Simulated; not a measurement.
Below: the electronic bands of AlAs wire along [110], 6 atoms a period, H-terminated.

Level of theory: DFT PBE, plane waves, PAW; relaxation at a fixed period; PAW set soft_1. Run with stretch 0.94, cutoff 420 eV, 1×1×15 k-mesh, Fermi-Dirac occupations, smearing width 0.05 eV, PAW set soft 1. Values taken over the cell's volume include its vacuum. The program's warnings: stress SCF threshold loose.

The electronic bands at the labelled points (eV, zero at the Fermi level):

| point | band 28 | band 29 | band 30 | band 31 | band 32 | band 33 | band 34 | band 35 |
| --- | --- | --- | --- | --- | --- | --- | --- | --- |
| Γ | -2.99 | -2.77 | -2.53 | -0.52 | 0.92 | 1.03 | 1.08 | 1.76 |
| halfway | -3.60 | -3.48 | -3.06 | -1.80 | 1.31 | 1.86 | 2.09 | 2.13 |
| Z | -3.79 | -3.43 | -3.33 | -2.62 | 0.55 | 1.76 | 1.90 | 2.21 |

Describe the result.

The 62 valence electrons fill 31 bands exactly, which allows a gap. The path shows an indirect gap of 1.07 eV (valence top at Γ, conduction bottom at Z). The least direct gap is 1.45 eV.

Run time: 45 s on 4 threads of Intel Xeon Platinum 8488C (Sapphire Rapids), shared host (relaxation of atoms and bands, PBE, Al3As3H8, 14 atoms, k-mesh 1×1×15, cutoff 420 eV).

[Hosts, paths, dates, database ids (printed as entryN), source tags and the programs' standing remarks are cut or masked in the printed files.]
